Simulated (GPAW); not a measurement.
# 1T-HgBr2 monolayer in an electric field

How does 1T-HgBr2 monolayer screen a perpendicular field?

Main program and level: GPAW 26.7.0; GPAW, PAW setups; layer in a repeated cell with vacuum, relaxation of atoms and in-plane cell, in the first sound run; inputs show where later runs differ.

### 1. The structure

The cell holds 3 atoms: 2 Br and 1 Hg. Its edges and angles: a = 3.444 Å, b = 3.444 Å, c = 16.944 Å, α = 90.0°, β = 90.0°, γ = 120.0°. Vacuum lies along c.

### 2. Relaxation

The atoms are relaxed first, since the surface dipole, and with it the work function, follows the positions of the outer layers.

The input, run.py:

```python
import json
import numpy as np
from ase import Atoms
from ase.filters import FrechetCellFilter
from ase.optimize import BFGS
from gpaw import GPAW, PW

slab = Atoms(
    ['Br', 'Hg', 'Br'],
    positions=[
        [1.72193, 0.99416, 7.00000],
        [0.00000, 0.00000, 8.47217],
        [-0.00000, 1.98832, 9.94433]],
    cell=[[3.44386, 0.0, 0.0], [-1.72193, 2.98247, 0.0], [0.0, 0.0, 16.9443]],
    pbc=[True, True, True])

slab.calc = GPAW(mode=PW(600), xc='PBE', kpts={'size': (9, 9, 1), 'gamma': True},
                 occupations={'name': 'fermi-dirac', 'width': 0.05}, nbands='160%',
                 convergence={'density': 1e-05}, maxiter=200,
                 symmetry={'tolerance': 1e-3}, txt='slab.txt')
result = {}
# The in-plane cell is free; stress needs a cell that repeats along all three vectors
path = []
opt = BFGS(FrechetCellFilter(slab, mask=[1, 1, 0, 0, 0, 1]), maxstep=0.2)
opt.attach(lambda: path.append((slab.get_potential_energy(), slab.positions.tolist(), slab.get_forces().tolist())))
result['relaxed'] = bool(opt.run(fmax=0.02, steps=45))
result['path'] = path
result['cell'] = slab.cell.tolist()
print('in-plane lattice', slab.cell.cellpar().round(4)[[0, 1, 5]])
energy = slab.get_potential_energy()
fermi = slab.calc.get_fermi_level()
v = slab.calc.get_electrostatic_potential().mean((0, 1)) - fermi
n = slab.calc.get_pseudo_density().mean((0, 1))
L = slab.cell[2, 2]
z = np.arange(len(v)) * L / len(v)
low, high = slab.positions[:, 2].min(), slab.positions[:, 2].max()
below, above = np.interp([low - 4.8, high + 4.8], z, v)
slopes = [np.interp(x, z, np.gradient(v, z)) for x in (low - 4.8, high + 4.8)]
eps = np.array([[slab.calc.get_eigenvalues(k, s) for k in range(len(slab.calc.get_ibz_k_points()))]
                for s in range(slab.calc.get_number_of_spins())]) - fermi
top, bottom = eps[eps < 0].max(), eps[eps > 0].min()
dipole = slab.get_dipole_moment()[2]
print(f'energy {energy:.4f} eV, Fermi level {fermi:.4f} eV, dipole {dipole:.5f} e A')
print(f'potential 4.8 A off the faces, from the Fermi level: lower {below:.4f} eV, upper {above:.4f} eV')
print(f'slope of the potential there: lower {slopes[0]:.5f}, upper {slopes[1]:.5f} eV/A')
print(f'nearest levels on the mesh: {top:.4f} and {bottom:.4f} eV')
print('magnetic moment', round(slab.get_magnetic_moment(), 3))
result.update(energy=energy, fermi=fermi, dipole=dipole, below=below, above=above, slopes=slopes, edges=[top, bottom],
              z=z.tolist(), v=v.tolist(), n=n.tolist(), positions=slab.positions.tolist(),
              forces=slab.get_forces(apply_constraint=False).tolist(), moments=slab.get_magnetic_moments().tolist())
json.dump(result, open('result.json', 'w'))
```

Run with:

```bash
> OMP_NUM_THREADS=1 OPENBLAS_NUM_THREADS=1 python run.py
```

Log:

```text
Step          Energy          fmax
BFGS:    0       -2.012681        6.702903
BFGS:    1       -3.763925        4.269815
BFGS:    2       -5.133844        1.683805
BFGS:    3       -5.394397        0.765711
BFGS:    4       -5.447277        0.347165
BFGS:    5       -5.457336        0.363155
BFGS:    6       -5.468385        0.413451
BFGS:    7       -5.490027        0.428507
BFGS:    8       -5.518094        0.347269
BFGS:    9       -5.540627        0.165943
BFGS:   10       -5.547241        0.051277
BFGS:   11       -5.547667        0.006600
in-plane lattice [  4.1455   4.1455 120.    ]
energy -5.5477 eV, Fermi level -2.8129 eV, dipole 0.00035 e A
potential 4.8 A off the faces, from the Fermi level: lower 5.9136 eV, upper 5.9125 eV
slope of the potential there: lower 0.00024, upper 0.00030 eV/A
nearest levels on the mesh: -1.1382 and 0.9775 eV
magnetic moment 0.0
```

Run time: 16 min. Hardware: 1 thread of Arm Neoverse N1, shared host; peak memory 0.39 GiB.

Numbers from this step:

| Property | Result |
| --- | --- |
| dipole along the normal | 3.51e-4 e·Å |
| levels nearest the Fermi level on the mesh | -1.138, 0.9775 eV from the Fermi level |

The electrostatic potential energy of an electron (without an applied field's), less the Fermi level, planar mean by z:

```csv
z (Å),"electrostatic potential energy of an electron (without an applied field's), less the Fermi level, planar mean (eV)"
0.0,5.91
0.5,5.91
1.0,5.91
1.5,5.91
2.0,5.91
2.5,5.91
3.0,5.91
3.5,5.91
4.0,5.91
4.5,5.89
5.0,5.81
5.5,5.43
6.0,3.61
6.5,-3.42
7.0,-8.58
7.5,-2.10
8.0,-4.67
8.5,-9.96
9.0,-3.86
9.5,-2.62
10.0,-8.89
10.5,-2.30
11.0,3.96
11.5,5.51
12.0,5.83
12.5,5.89
13.0,5.91
13.5,5.91
14.0,5.91
14.5,5.91
15.0,5.91
15.5,5.91
16.0,5.91
16.5,5.91
```

Pseudo valence density, planar mean against z:

```csv
z (Å),"pseudo valence density, planar mean (e/Å³)"
0.00,0
0.53,0
0.88,0
1.41,0
1.77,0
2.29,0
2.65,3.3e-6
3.18,1.8e-5
3.71,9.3e-5
4.06,2.8e-4
4.59,0.00148
4.94,0.00449
5.47,0.0242
5.82,0.0721
6.35,0.240
6.88,0.261
7.24,0.314
7.77,0.348
8.12,0.758
8.65,1.12
9.00,0.474
9.53,0.320
9.88,0.285
10.41,0.271
10.94,0.119
11.30,0.0421
11.83,0.00786
12.18,0.00257
12.71,4.9e-4
13.06,1.6e-4
13.59,3.1e-5
14.12,6.2e-6
14.47,2.2e-6
15.00,0
15.36,0
15.89,0
16.24,0
16.77,0
```

The relaxation lowered the energy of the cell by 3.53 eV (energies extrapolated to zero smearing; the optimiser's log prints free energies). The largest force left on a free atom is 0.0025 eV/Å.

### 3. Plane waves, PBE

With the geometry fixed, the planar mean of the potential gives the vacuum level on each side.

This step: GPAW, PAW setups; slab in vacuum (GPAW 26.7.0).

The cell differs from the one that the last finished run ended in (c 16.944 → 17.171 Å).

Edit run.py of step 2 so:

```diff
@@ -3,4 +3,2 @@
 from ase import Atoms
-from ase.filters import FrechetCellFilter
-from ase.optimize import BFGS
 from gpaw import GPAW, PW
@@ -10,21 +8,14 @@
     positions=[
-        [1.72193, 0.99416, 7.00000],
-        [0.00000, 0.00000, 8.47217],
-        [-0.00000, 1.98832, 9.94433]],
-    cell=[[3.44386, 0.0, 0.0], [-1.72193, 2.98247, 0.0], [0.0, 0.0, 16.9443]],
-    pbc=[True, True, True])
+        [2.07273, 1.19669, 7.00000],
+        [-0.00000, -0.00000, 8.58559],
+        [0.00000, 2.39339, 10.17117]],
+    cell=[[4.14546, -0.0, 0.0], [-2.07273, 3.59007, 0.0], [0.0, 0.0, 17.1712]],
+    pbc=[True, True, False])
 
-slab.calc = GPAW(mode=PW(600), xc='PBE', kpts={'size': (9, 9, 1), 'gamma': True},
+slab.calc = GPAW(mode=PW(400), xc='PBE', kpts={'size': (9, 9, 1), 'gamma': True},
                  occupations={'name': 'fermi-dirac', 'width': 0.05}, nbands='160%',
                  convergence={'density': 1e-05}, maxiter=200,
+                 poissonsolver={'dipolelayer': 'xy'},
                  symmetry={'tolerance': 1e-3}, txt='slab.txt')
 result = {}
-# The in-plane cell is free; stress needs a cell that repeats along all three vectors
-path = []
-opt = BFGS(FrechetCellFilter(slab, mask=[1, 1, 0, 0, 0, 1]), maxstep=0.2)
-opt.attach(lambda: path.append((slab.get_potential_energy(), slab.positions.tolist(), slab.get_forces().tolist())))
-result['relaxed'] = bool(opt.run(fmax=0.02, steps=45))
-result['path'] = path
-result['cell'] = slab.cell.tolist()
-print('in-plane lattice', slab.cell.cellpar().round(4)[[0, 1, 5]])
 energy = slab.get_potential_energy()
```

Log:

```text
energy -5.4861 eV, Fermi level -2.8638 eV, dipole -0.00031 e A
potential 4.8 A off the faces, from the Fermi level: lower 5.9213 eV, upper 5.9250 eV
slope of the potential there: lower -0.00007, upper 0.00007 eV/A
nearest levels on the mesh: -1.1288 and 0.9849 eV
magnetic moment 0.0
```

Wall time 49 s (1 thread); peak memory 0.2 GiB.

This step gave:

- dipole along the normal: -3.10e-4 e·Å
- levels nearest the Fermi level on the mesh: -1.129, 0.9849 eV from the Fermi level
- upper work function: 5.925 eV
- lower work function: 5.921 eV
- upper ionisation energy: 7.054 eV

The electrostatic potential energy of an electron (without an applied field's), less the Fermi level, planar mean by z:

```csv
z (Å),"electrostatic potential energy of an electron (without an applied field's), less the Fermi level, planar mean (eV)"
0.0,5.92
0.5,5.92
1.0,5.92
1.5,5.92
2.0,5.92
2.5,5.92
3.0,5.92
3.5,5.92
4.0,5.92
4.5,5.91
5.0,5.85
5.5,5.58
6.0,4.30
6.5,-1.23
7.0,-8.92
7.5,-3.23
8.0,-3.17
8.5,-9.73
9.0,-5.54
9.5,-1.84
10.0,-8.00
10.5,-4.57
11.0,3.13
11.5,5.35
12.0,5.81
12.5,5.90
13.0,5.92
13.5,5.92
14.0,5.92
14.5,5.92
15.0,5.92
15.5,5.93
16.0,5.93
16.5,5.93
17.0,5.92
```

The pseudo valence density, planar mean by z:

```csv
z (Å),"pseudo valence density, planar mean (e/Å³)"
3,6.8e-6
4,1.7e-4
5,0.00397
6,0.0871
7,0.267
8,0.442
9,0.646
10,0.285
11,0.140
12,0.00663
13,3.0e-4
14,1.3e-5
```

The layer is gapped, so the Fermi level lies somewhere inside the gap, set by smearing and numerics, and these work functions are no property of the material; the band edges below the vacuum level are. The potential is flat to 7.0e-5 eV/Å where it is read, so the vacuum is wide enough.

### 4. In a field

A uniform field along the normal polarises the slab; the atoms stay fixed, so this is the electronic response alone.

Edit run.py of step 3 so:

```diff
@@ -4,2 +4,3 @@
 from gpaw import GPAW, PW
+from gpaw.external import ConstantElectricField
 
@@ -18,2 +19,3 @@
                  poissonsolver={'dipolelayer': 'xy'},
+                 external=ConstantElectricField(-0.2, [0, 0, 1]),
                  symmetry={'tolerance': 1e-3}, txt='slab.txt')
```

Log:

```text
energy -5.4938 eV, Fermi level -2.8811 eV, dipole -0.07765 e A
potential 4.8 A off the faces, from the Fermi level: lower 5.4691 eV, upper 6.4132 eV
slope of the potential there: lower -0.00005, upper 0.00008 eV/A
nearest levels on the mesh: -1.1113 and 1.0001 eV
magnetic moment 0.0
```

Wall time 3 min (1 thread); peak memory 0.3 GiB.

This step gave:

```
dipole along the normal                                         : -0.07765 e·Å
levels nearest the Fermi level on the mesh                      : -1.111, 1.000 eV from the Fermi level
potential below the slab, the applied field's own ramp left out : 5.469 eV from the Fermi level
potential above the slab, the applied field's own ramp left out : 6.413 eV from the Fermi level
```

The electrostatic potential energy of an electron (without an applied field's), less the Fermi level, planar mean by z:

```csv
z (Å),"electrostatic potential energy of an electron (without an applied field's), less the Fermi level, planar mean (eV)"
0.0,5.94
0.5,5.47
1.0,5.47
1.5,5.47
2.0,5.47
2.5,5.47
3.0,5.47
3.5,5.47
4.0,5.47
4.5,5.46
5.0,5.40
5.5,5.15
6.0,3.89
6.5,-1.57
7.0,-9.18
7.5,-3.40
8.0,-3.25
8.5,-9.73
9.0,-5.45
9.5,-1.66
10.0,-7.74
10.5,-4.22
11.0,3.55
11.5,5.81
12.0,6.28
12.5,6.38
13.0,6.41
13.5,6.41
14.0,6.41
14.5,6.41
15.0,6.41
15.5,6.41
16.0,6.41
16.5,6.41
17.0,6.17
```

Force by atom:

```csv
atom,x (eV/Å),y (eV/Å),z (eV/Å),size
Br1,0.0000,0.0000,0.0340,0.0340
Hg2,0.0000,0.0000,-0.0798,0.0798
Br3,0.0000,0.0000,0.0458,0.0458
```

The dipole is now -0.0776 e Å, against -3.1e-4 in the run without a field.

### 5. In a field

Edit run.py of step 4 so:

```diff
@@ -19,3 +19,3 @@
                  poissonsolver={'dipolelayer': 'xy'},
-                 external=ConstantElectricField(-0.2, [0, 0, 1]),
+                 external=ConstantElectricField(-0.1, [0, 0, 1]),
                  symmetry={'tolerance': 1e-3}, txt='slab.txt')
```

Log:

```text
energy -5.4880 eV, Fermi level -2.8635 eV, dipole -0.03882 e A
potential 4.8 A off the faces, from the Fermi level: lower 5.6870 eV, upper 6.1590 eV
slope of the potential there: lower -0.00006, upper 0.00007 eV/A
nearest levels on the mesh: -1.1290 and 0.9841 eV
magnetic moment 0.0
```

The job ended after 2.9 min (1 thread; peak memory 0.3 GiB).

Numbers from this step:

- dipole along the normal: -0.03882 e·Å
- levels nearest the Fermi level on the mesh: -1.129, 0.9841 eV from the Fermi level
- potential below the slab, the applied field's own ramp left out: 5.687 eV from the Fermi level
- potential above the slab, the applied field's own ramp left out: 6.159 eV from the Fermi level

The electrostatic potential energy of an electron (without an applied field's), less the Fermi level, planar mean by z:

```csv
z (Å),"electrostatic potential energy of an electron (without an applied field's), less the Fermi level, planar mean (eV)"
0.0,5.92
0.5,5.69
1.0,5.69
1.5,5.69
2.0,5.69
2.5,5.69
3.0,5.69
3.5,5.69
4.0,5.68
4.5,5.67
5.0,5.62
5.5,5.36
6.0,4.09
6.5,-1.41
7.0,-9.06
7.5,-3.32
8.0,-3.22
8.5,-9.74
9.0,-5.50
9.5,-1.76
10.0,-7.88
10.5,-4.41
11.0,3.33
11.5,5.57
12.0,6.03
12.5,6.13
13.0,6.15
13.5,6.16
14.0,6.16
14.5,6.16
15.0,6.16
15.5,6.16
16.0,6.16
16.5,6.16
17.0,6.04
```

The dipole is now -0.0388 e Å, against -3.1e-4 in the run without a field.

### 6. In a field

Edit run.py of step 5 so:

```diff
@@ -19,3 +19,3 @@
                  poissonsolver={'dipolelayer': 'xy'},
-                 external=ConstantElectricField(-0.1, [0, 0, 1]),
+                 external=ConstantElectricField(-0.05, [0, 0, 1]),
                  symmetry={'tolerance': 1e-3}, txt='slab.txt')
```

Log:

```text
energy -5.4866 eV, Fermi level -2.8698 eV, dipole -0.01941 e A
potential 4.8 A off the faces, from the Fermi level: lower 5.8112 eV, upper 6.0471 eV
slope of the potential there: lower -0.00006, upper 0.00007 eV/A
nearest levels on the mesh: -1.1228 and 0.9908 eV
magnetic moment 0.0
```

Elapsed: 3 min, on 1 thread; peak memory 0.3 GiB.

### 7. In a field

Edit run.py of step 6 so:

```diff
@@ -19,3 +19,3 @@
                  poissonsolver={'dipolelayer': 'xy'},
-                 external=ConstantElectricField(-0.05, [0, 0, 1]),
+                 external=ConstantElectricField(0.05, [0, 0, 1]),
                  symmetry={'tolerance': 1e-3}, txt='slab.txt')
```

Log:

```text
energy -5.4866 eV, Fermi level -2.8698 eV, dipole 0.01941 e A
potential 4.8 A off the faces, from the Fermi level: lower 6.0472 eV, upper 5.8112 eV
slope of the potential there: lower -0.00007, upper 0.00006 eV/A
nearest levels on the mesh: -1.1228 and 0.9908 eV
magnetic moment 0.0
```

The job ended after 3 min (1 thread; peak memory 0.3 GiB).

Electrostatic potential energy of an electron (without an applied field's), less the Fermi level, planar mean against z:

```csv
z (Å),"electrostatic potential energy of an electron (without an applied field's), less the Fermi level, planar mean (eV)"
0.0,5.93
0.5,6.05
1.0,6.05
1.5,6.05
2.0,6.05
2.5,6.05
3.0,6.05
3.5,6.05
4.0,6.04
4.5,6.03
5.0,5.98
5.5,5.71
6.0,4.41
6.5,-1.13
7.0,-8.84
7.5,-3.17
8.0,-3.13
8.5,-9.72
9.0,-5.55
9.5,-1.87
10.0,-8.06
10.5,-4.65
11.0,3.04
11.5,5.24
12.0,5.69
12.5,5.79
13.0,5.81
13.5,5.81
14.0,5.81
14.5,5.81
15.0,5.81
15.5,5.81
16.0,5.81
16.5,5.81
17.0,5.87
```

### 8. Field on

Edit run.py of step 7 so:

```diff
@@ -19,3 +19,3 @@
                  poissonsolver={'dipolelayer': 'xy'},
-                 external=ConstantElectricField(0.05, [0, 0, 1]),
+                 external=ConstantElectricField(0.1, [0, 0, 1]),
                  symmetry={'tolerance': 1e-3}, txt='slab.txt')
```

Log:

```text
energy -5.4880 eV, Fermi level -2.8635 eV, dipole 0.03882 e A
potential 4.8 A off the faces, from the Fermi level: lower 6.1590 eV, upper 5.6870 eV
slope of the potential there: lower -0.00007, upper 0.00006 eV/A
nearest levels on the mesh: -1.1291 and 0.9841 eV
magnetic moment 0.0
```

The job ended after 2.9 min (1 thread; peak memory 0.3 GiB).

The dipole is now 0.0388 e Å, against -3.1e-4 in the run without a field.

### 9. In a field

Edit run.py of step 8 so:

```diff
@@ -19,3 +19,3 @@
                  poissonsolver={'dipolelayer': 'xy'},
-                 external=ConstantElectricField(0.1, [0, 0, 1]),
+                 external=ConstantElectricField(0.2, [0, 0, 1]),
                  symmetry={'tolerance': 1e-3}, txt='slab.txt')
```

Log:

```text
energy -5.4938 eV, Fermi level -2.8809 eV, dipole 0.07765 e A
potential 4.8 A off the faces, from the Fermi level: lower 6.4131 eV, upper 5.4690 eV
slope of the potential there: lower -0.00008, upper 0.00005 eV/A
nearest levels on the mesh: -1.1114 and 1.0000 eV
magnetic moment 0.0
```

The job ended after 3.1 min (1 thread; peak memory 0.3 GiB).

Electrostatic potential energy of an electron (without an applied field's), less the Fermi level, planar mean against z:

z (Å), electrostatic potential energy of an electron (without an applied field's), less the Fermi level, planar mean (eV) and a bar from the least value:
```
        0        5.9 #############################
        1        6.4 ##############################
        2        6.4 ##############################
        3        6.4 ##############################
        4        6.4 ##############################
        5        6.3 ##############################
        6        4.7 ###########################
        7       -8.6 
        8       -3.0 ###########
        9       -5.6 ######
       10       -8.2 #
       11        2.7 #######################
       12        5.4 ############################
       13        5.5 ############################
       14        5.5 ############################
       15        5.5 ############################
       16        5.5 ############################
       17        5.7 #############################
```

The dipole is now 0.0777 e Å, against -3.1e-4 in the run without a field.

### 10. Field on

Edit run.py of step 9 so:

```diff
@@ -19,3 +19,3 @@
                  poissonsolver={'dipolelayer': 'xy'},
-                 external=ConstantElectricField(0.2, [0, 0, 1]),
+                 external=ConstantElectricField(0.3, [0, 0, 1]),
                  symmetry={'tolerance': 1e-3}, txt='slab.txt')
```

Log:

```text
energy -5.5036 eV, Fermi level -2.8828 eV, dipole 0.11650 e A
potential 4.8 A off the faces, from the Fermi level: lower 6.6521 eV, upper 5.2356 eV
slope of the potential there: lower -0.00010, upper 0.00005 eV/A
nearest levels on the mesh: -1.1092 and 0.9992 eV
magnetic moment 0.0
```

Elapsed: 2.9 min, on 1 thread; peak memory 0.3 GiB.

The dipole is now 0.116 e Å, against -3.1e-4 in the run without a field.

### 11. The series

The members are put on one axis.

This step: induced dipole against applied field (GPAW 26.7.0).

The dipole along the normal by field:

```csv
field (V/Å),dipole along the normal (e·Å)
-0.200,-0.0776
-0.100,-0.0388
-0.050,-0.0194
0.000,-3.1e-4
0.050,0.0194
0.100,0.0388
0.200,0.0777
0.300,0.116
```

### 12. Summary of results

```
work function, both faces (Fermi level placed in the gap by the smearing)        : 5.92 eV
ionisation energy from the upper face (highest filled level on the mesh)         : 7.05 eV
electron affinity from the upper face (lowest empty Kohn-Sham level on the mesh) : 4.94 eV
dipole along the normal                                                          : -3.1e-4 e Å
induced dipole per field                                                         : 0.388 e Å per V/Å
out-of-plane polarisability per area, α/(ε0 A)                                   : 4.72 Å
```

What this shows: The field induces 0.388 e Å per V/Å, a polarisable thickness α/(ε0 A) of 4.72 Å beside 3.17 Å between the outermost nuclei. A perfect conductor would give the distance between its two image planes; a dielectric of thickness t gives t(1 - 1/ε). The levels nearest the Fermi level on the mesh lie 2.11 eV apart, so the slab is gapped there: the smearing puts the Fermi level inside the gap, and from either face the ionisation energy is the work function plus 1.1 eV. Both are Kohn-Sham levels on the mesh, and semilocal gaps are too small, so the affinity tends to come out too large and the ionisation energy too small. The induced dipole is linear in the field over this range. The starting lattice was a guess from atomic radii; the relaxation moved it by 20 %. With elements this heavy, spin-orbit coupling can move band edges by tenths of an eV. The small printed dipole stands for a step of 3.8 meV from the lower to the upper face, and the probes find 3.7 meV; values this small are near the numerical noise of both. The layer's cell and atoms come from the relaxation; spin-orbit coupling and temperature are left out.

[Logs are printed without paths, hosts, clocks, repeated set-up lines and the standing remarks that a program may print on its own settings, such as how far it seeks lower states.]

[Hosts, paths, dates, database ids (printed as entryN), source tags and the programs' standing remarks are cut or masked in the printed files.]
